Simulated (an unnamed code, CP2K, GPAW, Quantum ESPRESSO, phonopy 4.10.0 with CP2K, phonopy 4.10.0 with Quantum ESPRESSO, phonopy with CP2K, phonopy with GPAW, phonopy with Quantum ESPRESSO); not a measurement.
# MoS2 (P-6m2): zone-centre modes from displaced atoms

Is this structure of MoS2 (P-6m2) stable at the zone centre, and do the programs agree?

Method: DFT LDA, scalar-relativistic, plane waves, PseudoDojo norm-conserving pseudopotentials (first level), in Quantum ESPRESSO 7.5.

This is a report of a sequence of runs, with most program output left out.

## (1) The starting structure

The cell holds 3 atoms: 1 Mo and 2 S. Its edges and angles: a = 3.170 Å, b = 3.170 Å, c = 20.000 Å, α = 90.0°, β = 90.0°, γ = 120.0°. Vacuum lies along c.

As a file:

```cif
data_structure
_symmetry_space_group_name_H-M 'P 1'
_symmetry_Int_Tables_number 1
_cell_length_a 3.1700
_cell_length_b 3.1700
_cell_length_c 20.0000
_cell_angle_alpha 90.000
_cell_angle_beta 90.000
_cell_angle_gamma 120.000
_cell_volume 174.05
loop_
_atom_site_label
_atom_site_type_symbol
_atom_site_fract_x
_atom_site_fract_y
_atom_site_fract_z
_atom_site_occupancy
Mo1 Mo 0.33333 0.66667 0.50000 1
S2 S 0.66667 0.33333 0.57750 1
S3 S 0.66667 0.33333 0.42250 1
```

## (2) A probe with smearing

A cheap run with smearing and empty bands tells whether the crystal has a gap, which sets the smearing width and the k meshes later on.

This step: DFT LDA, scalar-relativistic, plane waves, PAW; PAW set soft_1 (unnamed code).

Input file input.yaml:

```yaml
crystal:
  lattice:
    - [3.17, 0.0, 0.0]
    - [-1.585, 2.7453, 0.0]
    - [0.0, 0.0, 20.0]
  atoms:
    - { symbol: Mo, position: [0.333333, 0.666667, 0.5] }
    - { symbol: S, position: [0.666667, 0.333333, 0.5775] }
    - { symbol: S, position: [0.666667, 0.333333, 0.4225] }
kpoints:
  mp_grid: { grid: [6, 6, 1] }
hamiltonian:
  xc: lda
  pseudopotentials: { kind: paw, paw: { folder: soft_1 }, xc_functional: pbe }
scf:
  occupations: { method: gaussian, width: 0.1 }
output:
  forces: true
  stress: true
  eigenvalues: true
```

Run with:

```
dft run input.yaml --threads 2 --pin off --max-ram 5120MiB --backend cpu --events-out ev --progress --plain --runs-dir out
```

Run time: 1.2 s. Hardware: 2 threads of Arm Neoverse V1, shared host; peak memory 0.31 GiB; 2.2 s of CPU time.

Worked out from the results:

```yaml
gap_on_the_k_mesh: 1.652 eV
area_per_atom: 2.901 Å²
```

A gap of 1.7 eV opens on this mesh, so the crystal is taken as an insulator.

## (3) Relaxing the cell, Quantum ESPRESSO LDA

A level has its own equilibrium cell, which is sought here; levels that aren't relaxed below take the first one's cell. Plane waves with PseudoDojo NC potentials: the basis doesn't move with the atoms and converges with the cutoff.

This step: DFT LDA, scalar-relativistic, plane waves, PseudoDojo norm-conserving pseudopotentials (Quantum ESPRESSO 7.5).

Input file relax.py:

```python
import os
import numpy as np
from ase.io import read, write
from ase.calculators.espresso import Espresso, EspressoProfile
from ase.constraints import FixSymmetry
from ase.optimize import BFGS
from ase.filters import FrechetCellFilter

def calculator(label):
    return Espresso(profile=EspressoProfile(command='mpirun -n 2 pw.x -nk 2', pseudo_dir=os.path.abspath('pseudo')), directory=label,
                    pseudopotentials={'Mo': 'Mo.upf', 'S': 'S.upf'}, kpts=(9, 9, 1),
                    input_data=dict(ecutwfc=84.0, ecutrho=336.0, occupations='smearing', smearing='gaussian', degauss=0.002, conv_thr=1e-10,
                                    mixing_beta=0.7, electron_maxstep=200, tprnfor=True, tstress=True))

atoms = read('POSCAR')
atoms.set_constraint(FixSymmetry(atoms, symprec=1e-3))
atoms.calc = calculator('relax')
opt = BFGS(FrechetCellFilter(atoms, mask=[1, 1, 0, 0, 0, 1]), trajectory='relax.traj')
if not opt.run(fmax=0.002, steps=80):
    raise RuntimeError('relaxation not converged')
print('cell', atoms.cell.cellpar().round(4), 'volume per atom', round(atoms.get_volume() / len(atoms), 4))
```

Input file POSCAR:

```
Mo S 
 1.0000000000000000
     3.1699999999999999    0.0000000000000000    0.0000000000000000
    -1.5850000000000000    2.7452999999999999    0.0000000000000000
     0.0000000000000000    0.0000000000000000   20.0000000000000000
 Mo  S  
   1   2
Direct
  0.3333329999999999  0.6666669999999999  0.5000000000000000
  0.6666669999999999  0.3333330000000000  0.5775000000000000
  0.6666669999999999  0.3333330000000000  0.4225000000000000
```

Run with:

```
python relax.py
```

Relaxation path:

```
step  energy less that of the first step (eV)  largest force (eV/Å)  volume (Å³)
   1                                   0.0000                0.2718       174.05
   2                                  -0.0102                0.1402       173.09
   3                                  -0.0229                0.1985       170.23
   4                                  -0.0240                0.1719       169.94
   5                                  -0.0268                0.0023       168.67
   6                                  -0.0268                0.0000       168.67
```

```
cell as run  before  after  change
      a (Å)   3.170  3.121  -1.6 %
      b (Å)   3.170  3.121  -1.6 %
```

The relaxed structure:

```
Mo S
1.0
     3.12062    0.00000    0.00000
    -1.56031    2.70254    0.00000
     0.00000    0.00000   20.00000
Mo S
1 2
Direct
  0.33333 0.66667 0.50000
  0.66667 0.33333 0.57765
  0.66667 0.33333 0.42235
```

Worked out from the results:

```yaml
area_per_atom: 2.811 Å²
```

The cutoff is raised for this step, since the stress converges more slowly than the forces and a low one would shrink the cell.

## (4) Displaced cells, Quantum ESPRESSO LDA (own cell)

At the zone centre all cells move alike, so single atoms of the unit cell are moved, by 0.02 Å along the few directions that symmetry leaves unlike. In this tall cell the chosen directions point almost along c, so the in-plane shifts are only some thousandths of an Å and the in-plane and shear modes carry more noise.

Input file forces.py:

```python
import os
import numpy as np
from ase.io import read, write
from ase.calculators.espresso import Espresso, EspressoProfile
from glob import glob

def calculator(label):
    return Espresso(profile=EspressoProfile(command='mpirun -n 2 pw.x -nk 2', pseudo_dir=os.path.abspath('pseudo')), directory=label,
                    pseudopotentials={'Mo': 'Mo.upf', 'S': 'S.upf'}, kpts=(9, 9, 1),
                    input_data=dict(ecutwfc=72.0, ecutrho=288.0, occupations='smearing', smearing='gaussian', degauss=0.002, conv_thr=1e-10,
                                    mixing_beta=0.7, electron_maxstep=200, tprnfor=True, tstress=False))

forces = []
for name in sorted(glob('POSCAR-*')):
    atoms = read(name, format='vasp')
    atoms.calc = calculator(name.replace('POSCAR', 'disp'))
    forces.append(atoms.get_forces())
    print(name, 'energy', round(atoms.get_potential_energy(), 6), 'eV  largest force', round(float(abs(forces[-1]).max()), 5), 'eV/A', flush=True)
np.save('forces.npy', np.array(forces))
```

Input file POSCAR:

```
Mo S 
 1.0000000000000000
     3.1206206989748706    0.0000000000000000    0.0000000000000000
    -1.5603103744874345    2.7025367864540324    0.0000000000000000
     0.0000000000000000    0.0000000000000000   20.0000000000000000
 Mo  S  
   1   2
Direct
  0.3333333333333334  0.6666666666666666  0.5000000000000000
  0.6666666666666666  0.3333333333333334  0.5776541000000001
  0.6666666666666666  0.3333333333333334  0.4223459000000001
```

Input file displace.py:

```python
import phonopy
from phonopy.interface.calculator import read_crystal_structure, write_supercells_with_displacements

cell, info = read_crystal_structure('POSCAR', interface_mode='vasp')
ph = phonopy.Phonopy(cell, supercell_matrix=[1, 1, 1], primitive_matrix='P')
ph.generate_displacements(distance=0.02)
write_supercells_with_displacements('vasp', ph.supercell, ph.supercells_with_displacements)
ph.save('phonopy_disp.yaml')
print(len(ph.supercells_with_displacements), 'displaced supercells of', len(ph.supercell), 'atoms')
```

Run with:

```
python displace.py
python forces.py
```

The largest force components lie between 0.35 and 0.64 eV/Å.

## (5) Force constants by phonopy, Quantum ESPRESSO LDA (own cell)

Forces over shifts give the constants, symmetry fills in the rest, and the drift of the forces is removed so that the acoustic modes vanish at Γ.

Input file phonons.py:

```python
import numpy as np
import phonopy

ph = phonopy.load('phonopy_disp.yaml', produce_fc=False, is_nac=False)
f = np.load('forces.npy')
ph.forces = f - f.mean(axis=1, keepdims=True)
ph.produce_force_constants()
ph.symmetrize_force_constants()
ph.run_qpoints([[0, 0, 0]])
print('THz', np.round(ph.qpoints.frequencies[0], 3))
ph.set_irreps([0, 0, 0], degeneracy_tolerance=0.05)
ph.show_irreps()
```

Run with:

```
python phonons.py
```

Worked out from the results:

```
highest optical zone-centre mode (no LO-TO term) : 478.0 cm⁻¹
lowest optical zone-centre mode                  : 290.2 cm⁻¹
```

No LO-TO term; unit eigenvectors of the mass-weighted matrix. Modes at Γ, with each element's share of the kinetic energy:

```
mode  frequency (cm⁻¹)  Mo %  S %
   1               0.0    60   40
   2               0.0    60   40
   3               0.0    60   40
   4             290.2     0  100
   5             290.2     0  100
   6             392.8    40   60
   7             392.8    40   60
   8             411.7     0  100
   9             478.0    40   60
```

Displacements in mode 5 (290.2 cm⁻¹), the largest set to 1:
```
Mo1  0.00  0.00  0.00
S2   0.27  1.00  0.00
S3  -0.27 -1.00  0.00
```

Displacements in mode 7 (392.8 cm⁻¹), the largest set to 1:
```
Mo1  0.18  0.67  0.00
S2  -0.27 -1.00  0.00
S3  -0.27 -1.00  0.00
```

The lowest optical mode at Γ lies at 290 cm⁻¹.

## (6) Atoms to rest in the given cell, CP2K LDA DZVP-MOLOPT-SR-GTH

The cell is kept, and the atoms are brought to rest at this level, so that the force constants belong to its own geometry. Gaussian orbitals (DZVP-MOLOPT-SR-GTH) carry the states and a plane-wave grid the density; both limit the forces.

This step: DFT LDA, Gaussian and plane waves, DZVP-MOLOPT-SR-GTH basis, GTH pseudopotentials (CP2K 2026.2).

Input file relax.py:

```python
import os
import numpy as np
from ase.io import read, write
from ase.units import Rydberg
from ase.calculators.cp2k import CP2K
from ase.constraints import FixSymmetry
from ase.optimize import BFGS

INP = '''&FORCE_EVAL
 &DFT
  &XC
   &XC_FUNCTIONAL PADE
   &END
  &END
  &MGRID
   REL_CUTOFF 60
  &END
  &QS
   EPS_DEFAULT 1E-12
  &END
  &KPOINTS
   SCHEME MONKHORST-PACK 9 9 1
   GAMMA_CENTERED T
  &END
  &SCF
   EPS_SCF 2E-8
   SCF_GUESS ATOMIC
   ADDED_MOS 8
   &DIAGONALIZATION
   &END
   &MIXING
    METHOD BROYDEN_MIXING
    ALPHA 0.2
    NBUFFER 10
   &END
   &SMEAR
    METHOD FERMI_DIRAC
    ELECTRONIC_TEMPERATURE 300
   &END
  &END
 &END
&END'''

def calculator(label):
    return CP2K(command='mpirun -n 2 cp2k.psmp -s', label=label, xc=None, basis_set='DZVP-MOLOPT-SR-GTH', basis_set_file='BASIS_MOLOPT',
                potential_file='GTH_POTENTIALS', pseudo_potential='GTH-PADE', cutoff=800 * Rydberg, max_scf=200,
                stress_tensor=False, print_level='MEDIUM', inp=INP)

atoms = read('POSCAR')
atoms.set_constraint(FixSymmetry(atoms, symprec=1e-3))
atoms.calc = calculator('relax')
opt = BFGS(atoms, trajectory='relax.traj')
if not opt.run(fmax=0.002, steps=80):
    raise RuntimeError('relaxation not converged')
print('cell', atoms.cell.cellpar().round(4), 'volume per atom', round(atoms.get_volume() / len(atoms), 4))
```

POSCAR is that of step 4.

Run with:

```
python relax.py
```

Step by step:

```
step  energy less that of the first step (eV)  largest force (eV/Å)
   1                                   0.0000                0.1770
   2                                  -0.0008                0.1244
   3                                  -0.0015                0.0014
```

Final coordinates:

```xyz
3
Lattice="3.1206 0.0000 0.0000 -1.5603 2.7025 0.0000 0.0000 0.0000 20.0000" Properties=species:S:1:pos:R:3
Mo    0.0000    1.8017   10.0000
S     1.5603    0.9008   11.5616
S     1.5603    0.9008    8.4384
```

The free energy falls by 0.5 meV an atom, and the optimiser's largest gradient ends at 0.001 eV/Å.

## (7) Displaced cells, CP2K LDA DZVP-MOLOPT-SR-GTH

In this tall cell the chosen directions point almost along c, so the in-plane shifts are only some thousandths of an Å and the in-plane and shear modes carry more noise.

Input file forces.py:

```python
import os
import numpy as np
from ase.io import read, write
from ase.units import Rydberg
from ase.calculators.cp2k import CP2K
from glob import glob

INP = '''&FORCE_EVAL
 &DFT
  &XC
   &XC_FUNCTIONAL PADE
   &END
  &END
  &MGRID
   REL_CUTOFF 60
  &END
  &QS
   EPS_DEFAULT 1E-12
  &END
  &KPOINTS
   SCHEME MONKHORST-PACK 9 9 1
   GAMMA_CENTERED T
  &END
  &SCF
   EPS_SCF 2E-8
   SCF_GUESS ATOMIC
   ADDED_MOS 8
   &DIAGONALIZATION
   &END
   &MIXING
    METHOD BROYDEN_MIXING
    ALPHA 0.2
    NBUFFER 10
   &END
   &SMEAR
    METHOD FERMI_DIRAC
    ELECTRONIC_TEMPERATURE 300
   &END
  &END
 &END
&END'''

def calculator(label):
    return CP2K(command='mpirun -n 2 cp2k.psmp -s', label=label, xc=None, basis_set='DZVP-MOLOPT-SR-GTH', basis_set_file='BASIS_MOLOPT',
                potential_file='GTH_POTENTIALS', pseudo_potential='GTH-PADE', cutoff=800 * Rydberg, max_scf=200,
                stress_tensor=False, print_level='MEDIUM', inp=INP)

forces = []
for name in sorted(glob('POSCAR-*')):
    atoms = read(name, format='vasp')
    atoms.calc = calculator(name.replace('POSCAR', 'disp'))
    forces.append(atoms.get_forces())
    print(name, 'energy', round(atoms.get_potential_energy(), 6), 'eV  largest force', round(float(abs(forces[-1]).max()), 5), 'eV/A', flush=True)
    atoms.calc.close()
np.save('forces.npy', np.array(forces))
```

Input file POSCAR:

```
Mo S 
 1.0000000000000000
     3.1206206989748706    0.0000000000000000    0.0000000000000000
    -1.5603103244874350    2.7025368153215457    0.0000000000000000
     0.0000000000000000    0.0000000000000000   20.0000000000000000
 Mo  S  
   1   2
Direct
  0.3333333333333333  0.6666666666666666  0.5000000000000000
  0.6666666666666666  0.3333333333333333  0.5780795000000000
  0.6666666666666666  0.3333333333333333  0.4219205000000000
```

displace.py is that of step 4.

Run with:

```
python displace.py
python forces.py
```

Numbers from this step:

| Quantity | Value |
| --- | --- |
| net force left over, by displaced cell | 1.00e-5, 0, 0 eV/Å |

The largest force components lie between 0.35 and 0.64 eV/Å.

## (8) Force constants by phonopy, CP2K LDA DZVP-MOLOPT-SR-GTH

phonons.py is that of step 5.

Run with:

```
python phonons.py
```

Numbers from this step:

```yaml
highest_optical_zone_centre_mode_no_lo_to_term: 479.6 cm⁻¹
lowest_optical_zone_centre_mode: 290.9 cm⁻¹
```

No LO-TO term; unit eigenvectors of the mass-weighted matrix. The modes at Γ (shares of kinetic energy by element, %):

```
mode  frequency (cm⁻¹)  Mo %  S %
   1               0.0    60   40
   2               0.0    60   40
   3               0.0    60   40
   4             290.9     0  100
   5             290.9     0  100
   6             393.9    40   60
   7             393.9    40   60
   8             416.0     0  100
   9             479.6    40   60
```

The highest optical mode goes from 478.0 cm⁻¹ in the first level to 479.6 cm⁻¹ in the same cell.

## (9) The two compared: Quantum ESPRESSO LDA PseudoDojo 72 (own cell) and CP2K LDA DZVP-MOLOPT-SR-GTH 800

Modes are matched by rank at each shared wavevector, so modes of unlike symmetry can be paired where their order differs.

Numbers from this step:

```
root-mean-square difference : 2.02 cm⁻¹
largest difference          : 4.27 cm⁻¹
```

Mode numbers are those of the first run; the acoustic modes at Γ are left out. Frequencies side by side, by row:

```
q (reciprocal lattice)  mode  Quantum ESPRESSO LDA PseudoDojo 72 (own cell) (cm⁻¹)  CP2K LDA DZVP-MOLOPT-SR-GTH 800 (cm⁻¹)
                 0 0 0     4                                                 290.2                                   290.9
                 0 0 0     5                                                 290.2                                   290.9
                 0 0 0     6                                                 392.8                                   393.9
                 0 0 0     7                                                 392.8                                   393.9
                 0 0 0     8                                                 411.7                                     416
                 0 0 0     9                                                   478                                   479.6
```

The largest difference on the solved modes is 4.3 cm⁻¹, 0.89 % of the first level's highest frequency, between 412 and 416 cm⁻¹ as paired by rank.

## (10) Atoms to rest in the given cell, GPAW LDA dzp

The cell is kept, and the atoms are brought to rest at this level, so that the force constants belong to its own geometry. Atomic orbitals (dzp) on a grid make a smaller and less complete basis than plane waves.

This step: DFT LDA, scalar-relativistic, numerical atomic orbitals (dzp), GPAW PAW setups (GPAW 26.7.0).

Input file relax.py:

```python
import os
import numpy as np
from ase.io import read, write
from gpaw import GPAW, FermiDirac
from ase.constraints import FixSymmetry
from ase.optimize import BFGS

def calculator(label):
    return GPAW(mode='lcao', basis='dzp', h=0.14, xc='LDA', kpts={'size': (9, 9, 1), 'gamma': True},
                occupations=FermiDirac(0.01), convergence={'density': 1e-7}, maxiter=200, txt=label + '.txt')

atoms = read('POSCAR')
atoms.set_constraint(FixSymmetry(atoms, symprec=1e-3))
atoms.calc = calculator('relax')
opt = BFGS(atoms, trajectory='relax.traj')
if not opt.run(fmax=0.002, steps=80):
    raise RuntimeError('relaxation not converged')
print('cell', atoms.cell.cellpar().round(4), 'volume per atom', round(atoms.get_volume() / len(atoms), 4))
```

Input file POSCAR:

```
Mo S 
 1.0000000000000000
     3.1206206989748706    0.0000000000000000    0.0000000000000000
    -1.5603103744874345    2.7025367864540324    0.0000000000000000
     0.0000000000000000    0.0000000000000000   20.0000000000000000
 Mo  S  
   1   2
Direct
  0.3333333333333334  0.6666666666666666  0.5000000000000000
  0.6666666666666666  0.3333333333333334  0.5776541000000001
  0.6666666666666666  0.3333333333333334  0.4223459000000001
```

Run with:

```
mpirun -n 2 gpaw python relax.py
```

The steps of the relaxation:

```
step  energy less that of the first step (eV)  largest force (eV/Å)
   1                                   0.0000                0.4223
   2                                  -0.0043                0.2914
   3                                  -0.0082                0.0033
   4                                  -0.0082                0.0000
```

The atoms that moved most (Å):

```
atom     dx     dy      dz  length
  S2  0.000  0.000   0.020   0.020
  S3  0.000  0.000  -0.020   0.020
```

Final coordinates:

```
CELL_PARAMETERS angstrom
3.12062 0.00000 0.00000
-1.56031 2.70254 0.00000
0.00000 0.00000 20.00000
ATOMIC_POSITIONS crystal
Mo 0.33333 0.66667 0.50000
S 0.66667 0.33333 0.57863
S 0.66667 0.33333 0.42137
```

The free energy falls by 2.7 meV an atom, and the optimiser's largest gradient ends at 2.5e-5 eV/Å.

(Part 1 of 2 ends here.)

[Host names and launcher messages were left out of these logs when they were recorded.]

[Logs are printed without paths, hosts, clocks, repeated set-up lines and the standing remarks that a program may print on its own settings, such as how far it seeks lower states.]

[Hosts, paths, dates, database ids (printed as entryN), source tags and the programs' standing remarks are cut or masked in the printed files.]
